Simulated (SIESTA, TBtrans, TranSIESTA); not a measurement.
# Green-function transport: 3 layers of MgO(001) between V(100) leads (relaxed at zero bias, lead layers held), part 2 of 4

Aim: how much does the transmission of 3 layers of MgO(001) between V(100) leads (relaxed at zero bias, lead layers held) hang on the level of theory, and what does each level cost? The current runs along the third cell vector; the first and last atoms are layers of the leads.

SIESTA 5.4.2, TranSIESTA 5.4.2 and TBtrans 5.4.2; PBE, numerical atomic orbitals (DZP), PseudoDojo norm-conserving files converted to PSML; other levels are named step by step (the session's first sound run).

So far. Step 2 (Relaxation with the leads held): The path lists 9 of the run's 10 geometries; the energy of the last one is missing from the table. From the first geometry to the last the energy changes by -0.316 eV. Step 3 (One principal layer of the lead): SIESTA lists orbital radii in bohr. The longest on the lead's atoms, 7.34 bohr, is 3.88 Å, so two such orbitals overlap up to 7.77 Å; the nearest atoms of layers two apart are 10.68 Å apart.

**4. Self-consistent junction, 0 V**

This step: PBE, numerical atomic orbitals (DZP), PseudoDojo norm-conserving files converted to PSML; open system by non-equilibrium Green functions (TranSIESTA 5.4.2).

System of this step: 3 layers of MgO(001) between V(100) leads as built, then relaxed. The cell holds 23 atoms: 17 V, 3 O and 3 Mg. Its edges and angles: a = 2.990 Å, b = 2.990 Å, c = 32.460 Å, α = 90.0°, β = 90.0°, γ = 90.0°. Regions: left electrode layer, 6 atoms (6 V); scattering region, 11 atoms (5 V, 3 O and 3 Mg); right electrode layer, 6 atoms (6 V). The structure's axis is c.

The scattering region is made self-consistent with the leads attached; the density comes from a contour in the complex plane, and the charge is free to flow in or out.

File DEV.fdf:

```
SystemLabel DEV
NumberOfAtoms 23
NumberOfSpecies 3
%block ChemicalSpeciesLabel
  1 23 V
  2 8 O
  3 12 Mg
%endblock ChemicalSpeciesLabel
LatticeConstant 1.0 Ang
%block LatticeVectors
  2.990000 0.000000 0.000000
  0.000000 2.990000 0.000000
  0.000000 0.000000 32.460000
%endblock LatticeVectors
AtomicCoordinatesFormat Ang
%block AtomicCoordinatesAndAtomicSpecies
  0.000000 0.000000 0.747500 1
  1.495000 1.495000 2.242500 1
  0.000000 0.000000 3.737500 1
  1.495000 1.495000 5.232500 1
  0.000000 0.000000 6.727500 1
  1.495000 1.495000 8.222500 1
  -0.000000 0.000000 9.790480 1
  1.495000 1.495000 11.089515 1
  1.495000 1.495000 13.320393 2
  -0.000000 0.000000 13.281982 3
  -0.000000 0.000000 15.493292 2
  1.495000 1.495000 15.495060 3
  1.495000 1.495000 17.648499 2
  -0.000000 0.000000 17.671491 3
  1.495000 1.495000 19.860651 1
  0.000000 0.000000 21.159092 1
  1.495000 1.495000 22.703460 1
  0.000000 0.000000 24.237500 1
  1.495000 1.495000 25.732500 1
  0.000000 0.000000 27.227500 1
  1.495000 1.495000 28.722500 1
  0.000000 0.000000 30.217500 1
  1.495000 1.495000 31.712500 1
%endblock AtomicCoordinatesAndAtomicSpecies
XC.Functional GGA
XC.Authors PBE
PAO.BasisSize DZP
PAO.EnergyShift 0.01 Ry
PAO.SplitNorm 0.15
Mesh.Cutoff 300 Ry
ElectronicTemperature 300 K
Spin non-polarized
MaxSCFIterations 200
SCF.MustConverge true
SCF.DM.Tolerance 0.002
SCF.H.Tolerance 0.03 eV
TS.SCF.DM.Tolerance 0.0001
TS.SCF.H.Tolerance 2.205e-04 Ry
SCF.Mixer.Method Pulay
SCF.Mixer.Weight 0.05
SCF.Mixer.History 10
WriteMullikenPop 1
%block kgrid.MonkhorstPack
  10 0 0 0.0
  0 10 0 0.0
  0 0 2 0.0
%endblock kgrid.MonkhorstPack
%block TS.Elecs
  Left
  Right
%endblock TS.Elecs
%block TS.Elec.Left
  HS ELEC.TSHS
  DM-init bulk
  chemical-potential Left
  semi-inf-direction -A3
  electrode-position 1
  bulk true
  Eta 0.0001 eV
  Out-of-core true
  tbt.Out-of-core false
%endblock TS.Elec.Left
%block TS.Elec.Right
  HS ELEC.TSHS
  DM-init bulk
  chemical-potential Right
  semi-inf-direction +A3
  electrode-position end -1
  bulk true
  Eta 0.0001 eV
  Out-of-core true
  tbt.Out-of-core false
%endblock TS.Elec.Right
%block TS.ChemPots
  Left
  Right
%endblock TS.ChemPots
%block TS.ChemPot.Left
  mu V/2
  contour.eq
    begin
      C-Left
      T-Left
    end
%endblock TS.ChemPot.Left
%block TS.Contour.C-Left
  part circle
  from -100.0 eV + V/2 to -10 kT + V/2
  points 40
  method g-legendre
%endblock TS.Contour.C-Left
%block TS.Contour.T-Left
  part tail
  from prev to inf
  points 10
  method g-fermi
%endblock TS.Contour.T-Left
%block TS.ChemPot.Right
  mu -V/2
  contour.eq
    begin
      C-Right
      T-Right
    end
%endblock TS.ChemPot.Right
%block TS.Contour.C-Right
  part circle
  from -100.0 eV - V/2 to -10 kT - V/2
  points 40
  method g-legendre
%endblock TS.Contour.C-Right
%block TS.Contour.T-Right
  part tail
  from prev to inf
  points 10
  method g-fermi
%endblock TS.Contour.T-Right
TS.Elecs.Neglect.Principal true
TS.Contours.Eq.Pole 2.5 eV
%block TS.Contours.nEq
  neq
%endblock TS.Contours.nEq
%block TS.Contour.nEq.neq
  part line
  from -|V|/2 - 5 kT to |V|/2 + 5 kT
  delta 0.02 eV
  method mid-rule
%endblock TS.Contour.nEq.neq
Diag.ParallelOverK true
SaveElectrostaticPotential true
DM.UseSaveDM true
SolutionMethod transiesta
TS.Voltage 0 eV
TS.SCF.dQ.Converge false
TS.Contours.nEq.Eta 0.005 eV
```

On the command line:

```sh
> OMP_NUM_THREADS=1 mpirun -n 4 siesta DEV.fdf > dzp.scf0.out
```

What it wrote:

```text
[set-up: chosen lines alone; mixer, timer, moment and ruler lines and repeats of a warning are left out throughout]
                           *  WELCOME TO SIESTA  *
reinit: Reading from file DEV.fdf
reinit: System Label: DEV
Semicore shell(s) with  8 electrons included in the valence for V
Semicore shell(s) with  8 electrons included in the valence for Mg
# WARNING: This information might be incomplete!
siesta: System type = bulk
initatomlists: Number of atoms, orbitals, and projectors:     23   389   369
redata: Spin configuration                          = none
redata: Mesh Cutoff                                 =   300.0000 Ry
redata: Max. number of SCF Iter                     =      200
Total number of electrons:   269.000000
siesta: k-grid: Number of k-points = 116
Electrode: Left has very few k-points in the semi-infinite direction, at least 20 is recommended.
ts: Voltage                                         =    0.0000 Volts
ts: Electronic temperature                          =  300.000000 K
ts: Solution method                                 =    BTD
ts:           >> Electrodes <<
ts: >> Left
ts:   Semi-infinite direction for electrode         = negative wrt. E3
ts:   Chemical shift                                =    0.000000 eV
ts:   Electronic temperature                        =  300.000000 K
ts:   Bulk H, S in electrode region                 =    T
ts: >> Right
ts:   Semi-infinite direction for electrode         = positive wrt. E3
ts:   Chemical shift                                =    0.000000 eV
ts:   Electronic temperature                        =  300.000000 K
ts:   Bulk H, S in electrode region                 =    T
ts:            >> Residual contour <<
ts:    Number of poles                              =   16
ts:          >> Equilibrium contour <<
 Left principal cell is perfect!
 Right principal cell is perfect!
Attempting to read DM, EDM from TSDE file... Failed...
Attempting to read DM from file... Failed...
transiesta: Initialization run using siesta
InitMesh: MESH = 32 x 32 x 360 = 368640
InitMesh: Mesh cutoff (required, used) =   300.000   316.563 Ry
[...]
iscf     Eharris(eV)        E_KS(eV)     FreeEng(eV)     dDmax    Ef(eV) dHmax(eV)
   scf:    1   -39818.180861   -40217.178326   -40217.220448  1.350644 -5.160965134.799061
   scf:    2    -3168.744318   -28522.525778   -28522.582378  1.754288 -7.329385**********
   scf:    3   -39400.181761   -40245.177709   -40245.233936  1.566074 -5.106036121.786348
   scf:    4   -39822.029436   -40161.256406   -40161.309217  0.202078 -5.246467153.529980
   scf:    5   -40260.619543   -40278.460742   -40278.511574  0.164458 -5.371660 93.952859
   scf:    6   -40331.505875   -40314.358342   -40314.407955  0.096806 -5.610042 32.036235
   scf:    7   -40324.114374   -40321.371868   -40321.427963  0.110904 -5.912274 25.077434
   scf:    8   -40327.802659   -40325.467388   -40325.517927  0.062074 -6.111773 20.493068
   scf:    9   -40320.711645   -40327.277092   -40327.331272  0.157716 -6.446099 32.730091
   scf:   10   -40298.818603   -40325.196409   -40325.257366  0.189435 -6.697636 27.193953
   scf:   11   -40330.127401   -40332.802359   -40332.865085  0.144039 -6.703730 15.913215
   scf:   12   -40331.275640   -40332.329349   -40332.392998  0.052191 -6.772126 20.009804
[... 54 further cycles ...]
ts-scf:   40    58384.944795    58384.936844    58384.936844  0.000237 -6.848327  1.577950
ts-q:         D        E1        C1        E2        C2         dQ
ts-q:     0.022    76.731    -0.032    76.731    -0.034 -0.114E+03
ts-scf:   41    58384.943476    58384.935916    58384.935916  0.000203 -6.848327  1.635802
ts-q:     0.022    76.731    -0.032    76.731    -0.034 -0.114E+03
ts-scf:   42    58384.940040    58384.935282    58384.935282  0.000109 -6.848327  1.614638
ts-q:     0.022    76.731    -0.032    76.731    -0.034 -0.114E+03
ts-scf:   43    58384.949367    58384.936719    58384.936719  0.000392 -6.848327  0.289407
ts-q:     0.022    76.731    -0.032    76.731    -0.034 -0.114E+03
ts-scf:   44    58384.936749    58384.936713    58384.936713  0.000001 -6.848327  0.274611
ts-q:     0.022    76.731    -0.032    76.731    -0.034 -0.114E+03
ts-scf:   45    58384.937241    58384.936600    58384.936600  0.000016 -6.848327  0.010077
ts-q:     0.022    76.731    -0.032    76.731    -0.034 -0.114E+03
ts-scf:   46    58384.936610    58384.936600    58384.936600  0.000001 -6.848327  0.012064
ts-q:     0.022    76.731    -0.032    76.731    -0.034 -0.114E+03
ts-scf:   47    58384.936672    58384.936592    58384.936592  0.000003 -6.848327  0.009608
ts-q:     0.022    76.731    -0.032    76.731    -0.034 -0.114E+03
ts-scf:   48    58384.936594    58384.936593    58384.936593  0.000000 -6.848327  0.009372
ts-q:     0.022    76.731    -0.032    76.731    -0.034 -0.114E+03
ts-scf:   49    58384.936555    58384.936599    58384.936599  0.000001 -6.848327  0.004308
ts-q:     0.022    76.731    -0.032    76.731    -0.034 -0.114E+03
ts-scf:   50    58384.936596    58384.936599    58384.936599  0.000000 -6.848327  0.003539
ts-q:     0.022    76.731    -0.032    76.731    -0.034 -0.114E+03
ts-scf:   51    58384.936613    58384.936596    58384.936596  0.000001 -6.848327  0.002885
SCF Convergence by DM+H criterion
max |DM_out - DM_in|         :     0.0000005179
max |H_out - H_in|      (eV) :     0.0028849373
     Q(TS) - Q(dev)          :  -114.3130527569
SCF cycle converged after 51 iterations
[...]
siesta: E_KS(eV) =            68520.1217
[...]
Max 6971.108284    constrained
[...]
Max 6971.108284    constrained
[...]
transiesta: Charge distribution, target =    269.00000
Total charge                  [Q]  :    154.68695
Device                        [D]  :      0.02213
Left                          [E1] :    76.73082
Left                 / device [C1] :    -0.03155
Right                         [E2] :    76.73082
Right                / device [C2] :    -0.03445
Other                         [O]  :      1.26918
Excess charge                [dQ]  : -1.14313E+02
[...]
siesta: Final energy (eV):
siesta:  Band Struct. = -151031.335237
siesta:       Kinetic =    9957.184290
siesta:       Hartree = -519991.226520
siesta:         Edftu =       0.000000
siesta:       Eso     =       0.000000
siesta:    Ext. field =       0.000000
siesta:         Exch. =   -3837.069073
siesta:         Corr. =    -239.881380
siesta:     Bulk bias =       0.000000
siesta:   Exch.-corr. =   -4076.950453
siesta:  Ion-electron =  603104.213384
siesta:       Ion-ion =  -20473.098994
siesta:       Ekinion =       0.000000
siesta: D3 dispersion =       0.000000
siesta:         Total =   68520.121707
ts:         E-dN  =       0.000000
ts:     Band Stru =      77.928154
ts:       Kinetic =       1.016262
ts:      Ion-elec =  602925.196302
ts:         Total =   58384.936596
siesta:         Fermi =      -6.848327
siesta: Atomic forces (eV/Ang):
siesta:      1    0.000000    0.000000   25.706443
siesta:      2    0.000000   -0.000000   83.066479
siesta:      3    0.000000    0.000000  123.209442
siesta:      4    0.000000    0.000000  200.964394
siesta:      5    0.000000    0.000000  175.629596
siesta:      6   -0.000000    0.000000-1158.137751
siesta:      7    0.000000   -0.000000-6685.656124
siesta:      8    0.000000   -0.000000-5186.982287
siesta:      9    0.000000   -0.000000-1411.536128
siesta:     10   -0.000000    0.000000-2444.811516
siesta:     11    0.000000   -0.000000 -442.658163
siesta:     12   -0.000000    0.000000 -732.169431
siesta:     13    0.000000   -0.000000  550.910434
siesta:     14   -0.000000    0.000000  996.156562
siesta:     15   -0.000000    0.000000 3265.366440
siesta:     16    0.000000   -0.000000 5112.709397
siesta:     17   -0.000000   -0.000000 6971.108284
siesta:     18   -0.000000   -0.000000 1191.759228
siesta:     19   -0.000000    0.000000 -182.837123
siesta:     20    0.000000   -0.000000 -204.886859
siesta:     21    0.000000   -0.000000 -126.834369
siesta:     22   -0.000000   -0.000000  -89.203436
siesta:     23   -0.000000   -0.000000  -31.848496
siesta: ----------------------------------------
siesta:    Tot   -0.000000    0.000000   -0.974985
[...]
WARNING: BASIS_ENTHALPY and BASIS_HARRIS_ENTHALPY files are deprecated. They will be removed in future releases.
[...]
Mulliken Atomic Populations:
Atom #   charge [q] valence [e]  Species
     1    -0.000000   13.000000  V
     2     0.000000   13.000000  V
     3     0.002005   12.997995  V
     4    -0.007743   13.007743  V
     5     0.022780   12.977220  V
     6     0.633324   12.366676  V
     7    13.005058   -0.005058  V
     8    12.999990    0.000010  V
     9     6.000018   -0.000018  O
    10    10.000075   -0.000075  Mg
    11     6.000000   -0.000000  O
    12    10.000004   -0.000004  Mg
    13     6.000002   -0.000002  O
    14    10.000008   -0.000008  Mg
    15    13.000388   -0.000388  V
    16    13.000116   -0.000116  V
    17    13.005211   -0.005211  V
    18     0.636772   12.363228  V
    19     0.019693   12.980307  V
    20    -0.006903   13.006903  V
    21     0.002255   12.997745  V
    22    -0.000000   13.000000  V
    23     0.000000   13.000000  V
--------------------
 Total   114.313053
[...]
Job completed
Job completed
```

Elapsed: 15 min, on 4 MPI ranks of Arm Neoverse V1, shared host; peak memory 1.1 GiB.

The run finished; it serves as a test, and its numbers are not taken as the result.

The cycle met its tolerances with 114 electrons missing, so this case is not a sound solution and its transmission is not used. The charge balance is the check that shows it.

**5. The junction at zero bias, case periodic cell**

This step: PBE, numerical atomic orbitals (DZP), PseudoDojo norm-conserving files converted to PSML; periodic run of the junction (SIESTA 5.4.2).

Changed here: periodic cell. A periodic run needs no contour and no self-energies in its cycle; at zero bias it agrees with the open one where the leads screen well.

Edit DEV.fdf of step 4 so:

```diff
@@ -50,6 +50,4 @@
 SCF.MustConverge true
-SCF.DM.Tolerance 0.002
-SCF.H.Tolerance 0.03 eV
-TS.SCF.DM.Tolerance 0.0001
-TS.SCF.H.Tolerance 2.205e-04 Ry
+SCF.DM.Tolerance 0.0001
+SCF.H.Tolerance 0.001 eV
 SCF.Mixer.Method Pulay
@@ -147,5 +145,3 @@
 DM.UseSaveDM true
-SolutionMethod transiesta
-TS.Voltage 0 eV
-TS.SCF.dQ.Converge false
-TS.Contours.nEq.Eta 0.005 eV
+SolutionMethod diagon
+TS.HS.Save true
```

On the command line:

```sh
> OMP_NUM_THREADS=1 mpirun -n 4 siesta DEV.fdf > periodic.scf0.out
```

What it wrote:

```text
[...]
initatomlists: Number of atoms, orbitals, and projectors:     23   389   369
siesta: k-grid: Number of k-points = 116
Attempting to read DM from file... Failed...
InitMesh: MESH = 32 x 32 x 360 = 368640
[...]
iscf     Eharris(eV)        E_KS(eV)     FreeEng(eV)     dDmax    Ef(eV) dHmax(eV)
[...]
scf:   35   -40333.851973   -40333.851970   -40333.914814  0.000089 -5.868810  0.002787
   scf:   36   -40333.851971   -40333.851970   -40333.914814  0.000013 -5.868811  0.002078
   scf:   37   -40333.851971   -40333.851971   -40333.914815  0.000015 -5.868811  0.001317
   scf:   38   -40333.851971   -40333.851971   -40333.914815  0.000027 -5.868822  0.000879
[...]
SCF Convergence by DM+H criterion
max |DM_out - DM_in|         :     0.0000274160
max |H_out - H_in|      (eV) :     0.0008792404
SCF cycle converged after 38 iterations
siesta:         Total =  -40333.851971
siesta:         Fermi =      -5.868822
Job completed
```

The job ended after 5.5 min (4 MPI ranks; peak memory 1.1 GiB).

Counted from each run's Fermi level, the end layer's on-site energies lie 0.0085 eV from those of the bulk electrode, a small step on average.

(Part 2 of 4 ends here.)

[Logs are printed without paths, hosts, clocks, repeated set-up lines and the standing remarks that a program may print on its own settings, such as how far it seeks lower states.]

[Hosts, paths, dates, database ids (printed as entryN), source tags and the programs' standing remarks are cut or masked in the printed files.]

[The hand estimate by Mott's formula is printed only where it lies within 25 % of the full integral.]
